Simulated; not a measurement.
# MnSe (F-43m): the cell at rest, part 2 of 3

Task: relax MnSe (F-43m) tightly.

DFT PBEsol, scalar-relativistic, plane waves, PAW; PAW set soft_1.

So far. Step 5 (The orders compared): The start carried on is the antiferromagnetic, q = (0.5, 0.5, 0) one. Step 6 (Probe on a coarse mesh): The coarse mesh shows a gap of 1.29 eV and a pressure of -3.2 GPa.

The database entry behind the starting cell is an old determination (1938), so it need not match the best structure at ambient conditions.

**7. Relaxation**

The cell and atoms are relaxed, since residual forces and stress would shift the frequencies.

Input file input.yaml:

```yaml
crystal:
  lattice:
    - [2.91, -2.91, 0.0]
    - [-2.91, -2.91, 0.0]
    - [0.0, 0.0, -5.82]
  atoms:
    - { symbol: Mn, position: [0.5, 0.5, 0.5], spin: -4.42 }
    - { symbol: Mn, position: [0.0, 0.0, 0.0], spin: 4.42 }
    - { symbol: Se, position: [0.5, 0.0, 0.25] }
    - { symbol: Se, position: [0.0, 0.5, 0.75] }
kpoints:
  mp_grid: { grid: [8, 8, 6] }
hamiltonian:
  xc: pbesol
  pseudopotentials: { kind: paw, paw: { folder: soft_1 }, xc_functional: pbe }
scf:
  occupations: { method: gaussian, width: 0.02 }
output:
  forces: true
  stress: true
  eigenvalues: true
  populations: true
  write_density: true
  write_potential: true
  elf: true
  volumetric_format: npy
magnetization:
  spin_polarized: true
relax:
  adjacent_minimum: "off"
  f_tol: 0.005
  max_steps: 80
  cell: { stress_tol: 0.05 }
```

The run is started by

```sh
$ dft run input.yaml --threads 4 --pin off --max-ram 10240MiB --backend cpu --events-out ev --progress --plain --runs-dir out
```

Numbers of over 12 decimals in the logs are rounded to 6 here.

Output:

```text
[...]
Crystal: 4 atoms, lattice volume = 98.569 Å³
Basis set: ecut = 420 eV, 1923 PW (Γ), exchange–correlation on 60×60×80 points (8 copies of the dense FFT grid, shifted against one another)
Bands: 43, of which v1, the nominal top of the filled ones, is band 31 counted from 1 (30 counted from 0)
Symmetry: 8 space group operations
[...]
k-points: 60 of 384 (time reversal used)
[...]
Starting moments: Σ|m| = 8.84 μB on 2 of 4 sites
[...]
SCF iter   1: F=—  HF=-18588.300678 eV  |F-HF|=—  |Δ(HF+E_count)|=         —  Δρ=6.11e-2 (↑6.11e-2 ↓6.11e-2)  dr2=1.52e1  dr2_m=9.92e-2  M=0.000 μB ∫|m|=8.554 μB  β_m=0.30  ethr=3.10e-3  ⟨swp⟩=5.1  Hψ=9159  notcnv=0  defer=3
[...]
SCF iter  12: F=-18587.053390 eV  HF=-18587.053390 eV  |F-HF|=1.55e-9  |Δ(HF+E_count)|=   9.90e-8  Δρ=1.56e-6 (↑1.56e-6 ↓1.56e-6)  dr2=8.44e-9  dr2_m=6.95e-11  M=0.000 μB ∫|m|=8.974 μB  ethr=8.44e-11  ⟨swp⟩=11.1  Hψ=18344  notcnv=0
SCF 1 converged in 12 iterations: F = -18587.053390 eV  dr2 = 8.44e-9
[...]
relax step   1: F+E_penalty+E_count = -18587.05339034 eV  Δ(F+E_penalty+E_count) = +0.000e0 eV  max|allowed force component| = 1.626e-18 eV/Å  Δτ_max = 0.0000 Å  P = -3.157 GPa  Ω = 98.569 Å³  (12 SCF iters, dr2 threshold 1.00e-7 eV, accepted)
Crystal: 4 atoms, lattice volume = 93.543 Å³
Basis set: ecut = 420 eV, 1859 PW (Γ), exchange–correlation on 60×60×80 points (8 copies of the dense FFT grid, shifted against one another)
[...]
Starting moments: Σ|m| = 8.84 μB on 2 of 4 sites; this step starts from the density that it was given
[...]
iter 1 solved again at ethr=5.29e-5 eV; its pass at ethr=3.10e-3 eV (dr2=3.28e-2 eV) is discarded
[...]
SCF iter   9: F=-18587.121688 eV  HF=-18587.121688 eV  |F-HF|=3.04e-9  |Δ(HF+E_count)|=   3.88e-8  Δρ=1.60e-6 (↑1.60e-6 ↓1.60e-6)  dr2=9.81e-9  dr2_m=3.35e-11  M=0.000 μB ∫|m|=8.803 μB  ethr=3.79e-11  ⟨swp⟩=5.0  Hψ=14628  notcnv=0
SCF 2 converged in 9 iterations: F = -18587.121688 eV  dr2 = 9.81e-9
relax step   2: F+E_penalty+E_count = -18587.12168844 eV  Δ(F+E_penalty+E_count) = -6.830e-2 eV  max|allowed force component| = 7.806e-18 eV/Å  Δτ_max = 0.0000 Å  P = -0.824 GPa  Ω = 93.543 Å³  energy of the carried Pulay correction = +2.232e-3 eV  (9 SCF iters, dr2 threshold 4.00e-7 eV, accepted)
Crystal: 4 atoms, lattice volume = 91.787 Å³
Basis set: ecut = 420 eV, 1835 PW (Γ), exchange–correlation on 60×60×80 points (8 copies of the dense FFT grid, shifted against one another)
[...]
SCF iter   8: F=-18587.128013 eV  HF=-18587.128013 eV  |F-HF|=5.79e-9  |Δ(HF+E_count)|=   3.63e-8  Δρ=2.33e-6 (↑2.33e-6 ↓2.33e-6)  dr2=2.82e-8  dr2_m=2.52e-10  M=0.000 μB ∫|m|=8.736 μB  ethr=1.32e-10  ⟨swp⟩=6.0  Hψ=15789  notcnv=0
SCF 3 converged in 8 iterations: F = -18587.128013 eV  dr2 = 2.82e-8
relax step   3: F+E_penalty+E_count = -18587.12801319 eV  Δ(F+E_penalty+E_count) = -6.325e-3 eV  max|allowed force component| = 4.337e-19 eV/Å  Δτ_max = 0.0000 Å  P = +0.121 GPa  Ω = 91.787 Å³  energy of the carried Pulay correction = +3.039e-3 eV  (8 SCF iters, dr2 threshold 4.00e-7 eV, accepted)
[...]
relax step   4: F+E_penalty+E_count = -18587.12854451 eV  Δ(F+E_penalty+E_count) = -5.313e-4 eV  max|allowed force component| = 7.047e-19 eV/Å  Δτ_max = 0.0000 Å  P = -0.004 GPa  Ω = 91.960 Å³  energy of the carried Pulay correction = +2.958e-3 eV  (6 SCF iters, dr2 threshold 1.02e-7 eV, accepted)
[...]
SCF iter  10: F=-18587.125764 eV  HF=-18587.125764 eV  |F-HF|=0.00e0  |Δ(HF+E_count)|=  3.64e-12  Δρ=8.60e-9 (↑8.60e-9 ↓8.60e-9)  dr2=1.84e-13  dr2_m=2.18e-14  M=0.000 μB ∫|m|=8.745 μB  ethr=1.00e-12  ⟨swp⟩=3.4  Hψ=9140  notcnv=0
SCF 5 converged in 10 iterations: F = -18587.125764 eV  dr2 = 1.84e-13
relax step   5: F+E_penalty+E_count = -18587.12576372 eV  Δ(F+E_penalty+E_count) = +2.781e-3 eV  max|allowed force component| = 3.375e-18 eV/Å  Δτ_max = 0.0000 Å  P = -0.009 GPa  Ω = 91.960 Å³  stress off target by 4.99e-2 GPa  SCF on the basis re-selected at this cell (its energy is not comparable with the rows above)  (10 SCF iters)
basis re-selected at this cell: Δ(F+E_penalty+E_count) = +2.781e-3 eV, ΔP = -0.005 GPa vs the last step (what re-selecting the basis moved, of the pressure what is left beyond the Pulay correction that the steps carried, after the strain that the cell walked since its last selection, with what the two solves' SCF thresholds leave and, on support functions, any second-order correction that the steps lacked; it is no m [...]
SCF converged after 10 iterations
Magnetization: 0.0000 μB (31.0000 up, 31.0000 down)
Absolute magnetization: 8.7500 μB (∫|ρ↑−ρ↓|, with the PAW one-centre terms)
[...]
Per-site moments (μB) at R_I (Å): [(-3.881334, 1.016034), (3.881334, 1.016034), (-1.1601810609414397e-16, 1.016034), (1.455263483875972e-16, 1.016034)]
Free energy (F): -18587.125764 eV
[...]
Internal energy: -18587.125764 eV  (E = F + TS)
E sigma→0 (E₀):  -18587.125764 eV
Fermi energy:    8.562320 eV
[...]
--- Stress (GPa, compression-positive) ---
        0.010788       0.000000       0.000000
        0.000000       0.010788       0.000000
        0.000000      -0.000000      -0.049913
  P = ⅓ Tr σ = -0.0094 GPa (-0.094 kbar)
--- Band table (eV; the first three rows and the last of 120) ---
  k-point 0 ↑: bands = [... 27 lower, 6.0247, 7.1816, 7.8334, 7.8334, 9.3395, 9.5678, 10.0572, 10.6088, ... 8 higher]
  k-point 1 ↑: bands = [... 27 lower, 5.9883, 7.1980, 7.8825, 7.8825, 9.4413, 9.5658, 9.9995, 11.0704, ... 8 higher]
  k-point 2 ↑: bands = [... 27 lower, 5.9204, 7.2410, 7.9907, 7.9907, 9.5617, 9.6051, 10.1833, 10.7889, ... 8 higher]
  k-point 59 ↓: bands = [... 27 lower, 5.9269, 5.9327, 6.1827, 6.7090, 9.3171, 9.3171, 9.6684, 9.6854, ... 8 higher]
--- Relaxed structure (4 steps of the walk, 4 accepted, 1 SCFs on fresh bases) ---
  F+E_penalty+E_count = -18587.12576372 eV   max|allowed force component| = 3.375e-18 eV/Å   (the final SCF, on the basis selected at the relaxed cell)
  cell:  # Å, volume = 91.9601 Å³
    - [2.875354, -2.875354, 0]
    - [-2.875354, -2.875354, 0]
    - [0.0, 0, -5.561435]
  atoms:
    - { symbol: Mn, position: [0.5, 0.5, 0.5] }
    - { symbol: Mn, position: [0.0, 0.0, 0.0] }
    - { symbol: Se, position: [0.5, 0, 0.25] }
    - { symbol: Se, position: [0.0, 0.5, 0.75] }
--- Löwdin populations: 4 sites ---
  site symbol       q [e]    m [muB]
     0     Mn     14.0915    -4.2675
     1     Mn     14.0915     4.2675
     2     Se     16.7442    -0.0000
     3     Se     16.7442    -0.0000
  spilling = 0.005302 (of n_electrons = 62.000000)
```

It took 50 s on 4 threads of Arm Neoverse V1, shared host; peak memory 0.63 GiB; 3.2 min of CPU time.

The steps of the relaxation:

| step | energy less that of the first step (eV) | largest force component (eV/Å) | pressure (GPa) | volume (Å³) |
| --- | --- | --- | --- | --- |
| 1 | 0.0000 | 0.0000 | -3.16 | 98.57 |
| 2 | -0.0683 | 0.0000 | -0.82 | 93.54 |
| 3 | -0.0746 | 0.0000 | 0.12 | 91.79 |
| 4 | -0.0752 | 0.0000 | 0.00 | 91.96 |
| 5* | -0.0724 | 0.0000 | -0.01 | 91.96 |

Relaxation steps marked * repeat the geometry before them on a plane-wave basis chosen anew for their cell, so energy and pressure can jump there.

The run keeps the 8 symmetry operations that it works with, so distortions that break them were not tested.

| cell as run | before | after | change |
| --- | --- | --- | --- |
| a (Å) | 4.115 | 4.066 | -1.2 % |
| b (Å) | 4.115 | 4.066 | -1.2 % |
| c (Å) | 5.820 | 5.561 | -4.4 % |
| volume (Å³/atom) | 24.64 | 22.99 | -6.7 % |

Final coordinates:

```cif
data_structure
_symmetry_space_group_name_H-M 'P 1'
_symmetry_Int_Tables_number 1
_cell_length_a 4.0664
_cell_length_b 4.0664
_cell_length_c 5.5614
_cell_angle_alpha 90.000
_cell_angle_beta 90.000
_cell_angle_gamma 90.000
_cell_volume 91.96
loop_
_atom_site_label
_atom_site_type_symbol
_atom_site_fract_x
_atom_site_fract_y
_atom_site_fract_z
_atom_site_occupancy
Mn1 Mn 0.50000 0.50000 0.50000 1
Mn2 Mn 0.00000 0.00000 0.00000 1
Se3 Se 0.50000 0.00000 0.25000 1
Se4 Se 0.00000 0.50000 0.75000 1
```

Numbers from this step:

```yaml
absolute_magnetization: 8.750 μB
site_moments: -3.881, 3.881, -1.16e-16, 1.46e-16 μB
pressure: -0.009445 GPa
gap_on_the_k_mesh: 1.023 eV
volume_per_atom: 22.99 Å³
gap_by_spin: 1.023, 1.023 eV
direct_gap_on_mesh: 1.471 eV
```

Spin density in the ac plane at fractional y = 0.000, with atoms of Mn and Se within 0.2 Å of it.

Ten even steps from '_' (0.0 e/Å³) to '@' (7.5 e/Å³), each cell a mean:
```
**--____________________..==
::..______________________..
____________________________
____________________________
____________________________
____________________________
____________________________
____________________________
____________________________
____________________________
____________________________
____________________________
____________________________
____________________________
____________________________
____________________________
..________________________..
++--____________________..--
@@++..__________________::**
```
Columns run along a (4.1 Å), rows up along c (5.6 Å). Atoms in or near the plane, at fractional coordinates: Mn at (0.00, 0.00), Se at (0.50, 0.25).

Valence density in the ac plane at fractional y = 0.000, with atoms of Mn and Se within 0.2 Å of it. It is the smooth field of the valence electrons, not physical close to the nuclei.

Ten steps, logarithmic in the rise over the least value, from '_' (0 e/Å³) to '@' (46 e/Å³), each cell a mean:
```
%%**--..______________..++##
++==::________________..--++
::..____________________....
____________________________
____________________________
____________________________
____________________________
____________________________
____________________________
____________________________
__________..........________
________....::--::....______
________..--**##++::..______
______..::==%%@@##--....____
______..::==%%@@##--....____
........::::++**==::........
==--......::::::::......::--
##**--..................==**
%%##==..____________..::++%%
```
Columns run along a (4.1 Å), rows up along c (5.6 Å). Atoms in or near the plane, at fractional coordinates: Mn at (0.00, 0.00), Se at (0.50, 0.25).

Electrostatic potential energy in the ac plane at fractional y = 0.000, with atoms of Mn and Se within 0.2 Å of it. With pseudopotentials it is smooth inside the atoms' cores, unlike the true potential.

Values in eV, 19 rows by 14 columns, each cell a mean:
```
-60 -57 -30  -4   7  10  11  11  11  10   5 -10 -43 -58
-48 -39 -14   2   9  11  12  12  11  10   7  -1 -25 -43
-13  -8   2   7  10  11  12  12  12  11   9   6  -1 -10
  4   5   8  10  11  12  12  12  12  12  11   9   7   5
  9  10  11  11  12  12  12  12  12  12  12  11  10  10
 11  11  12  12  12  12  12  12  12  12  12  12  12  11
 12  12  12  12  12  12  12  12  12  12  12  12  12  12
 13  13  13  13  12  12  12  12  12  12  12  13  13  13
 13  13  13  12  12  12  11  11  11  12  12  12  13  13
 13  13  12  12  11  10   9   9   9  10  12  12  13  13
 13  13  12  11   9   5   1  -1   2   6  10  11  12  13
 12  12  11   9   3  -6 -10 -10  -9  -4   6  10  12  12
 12  12  10   7  -5 -10   2   6  -3 -10   1   8  11  12
 10  10   9   5  -9  -4  13  13   8  -8  -4   7  10  10
  7   7   8   4  -9  -5  12  13   7  -8  -4   6   8   7
 -7  -3   4   5  -4 -10  -2   2  -6 -10   0   5   2  -4
-36 -27  -7   3   2  -5  -9 -10  -8  -3   4   1 -15 -30
-60 -55 -26  -3   6   6   3   2   4   6   4  -8 -40 -57
-60 -60 -35  -7   7   9   9   9   9   8   4 -13 -49 -60
```
Columns run along a (4.1 Å; values clipped at the 3rd and 97th percentile), rows up along c (5.6 Å). Atoms in or near the plane, at fractional coordinates: Mn at (0.00, 0.00), Se at (0.50, 0.25).

In this step the volume went from 24.64 to 22.99 Å³/atom.

**8. Relaxing to small forces for the phonons**

Phonons need a cell at rest on their own settings, so the relaxation is repeated with tight tolerances on forces and stress on the k mesh and occupations of the first response run.

input.yaml, the sections that differ from step 7:

```yaml
crystal:
  lattice:
    - [2.8753536029, -2.8753536029, 0.0]
    - [-2.8753536029, -2.8753536029, 0.0]
    - [0.0, 0.0, -5.5614352747]
  atoms:
    - { symbol: Mn, position: [0.5, 0.5, 0.5], spin: -4.27 }
    - { symbol: Mn, position: [0.0, 0.0, 0.0], spin: 4.27 }
    - { symbol: Se, position: [0.5, 0.0, 0.25] }
    - { symbol: Se, position: [0.0, 0.5, 0.75] }
relax:
  adjacent_minimum: "off"
  f_tol: 0.001
  max_steps: 60
  cell: { stress_tol: 0.01 }
# kpoints, hamiltonian, scf, output, magnetization: as in step 7
```

Output:

```text
[...]
Crystal: 4 atoms, lattice volume = 91.960 Å³
Basis set: ecut = 420 eV, 1819 PW (Γ), exchange–correlation on 60×60×80 points (8 copies of the dense FFT grid, shifted against one another)
Bands: 43, of which v1, the nominal top of the filled ones, is band 31 counted from 1 (30 counted from 0)
Symmetry: 8 space group operations
[...]
- { symbol: Mn, position: [0.0, 0.0, 0.0] }
    - { symbol: Se, position: [0.5, 0, 0.250000] }
    - { symbol: Se, position: [0.0, 0.5, 0.75] }
--- Löwdin populations: 4 sites ---
  site symbol       q [e]    m [muB]
     0     Mn     14.0916    -4.2670
     1     Mn     14.0916     4.2670
     2     Se     16.7439     0.0000
     3     Se     16.7439     0.0000
  spilling = 0.005307 (of n_electrons = 62.000000)
[key lines of the parts left out:]
SCF converged after 7 iterations
Magnetization: 0.0000 μB (31.0000 up, 31.0000 down)
Free energy (F): -18587.125807 eV
Fermi energy:    8.564995 eV
P = ⅓ Tr σ = 0.0015 GPa (0.015 kbar)
```

Run time: 34 s. Hardware: 4 threads; peak memory 0.61 GiB.

[end of part 2 of 3]

[Logs are printed without paths, hosts, clocks, repeated set-up lines and the standing remarks that a program may print on its own settings, such as how far it seeks lower states.]

[Hosts, paths, dates, database ids (printed as entryN), source tags and the programs' standing remarks are cut or masked in the printed files.]
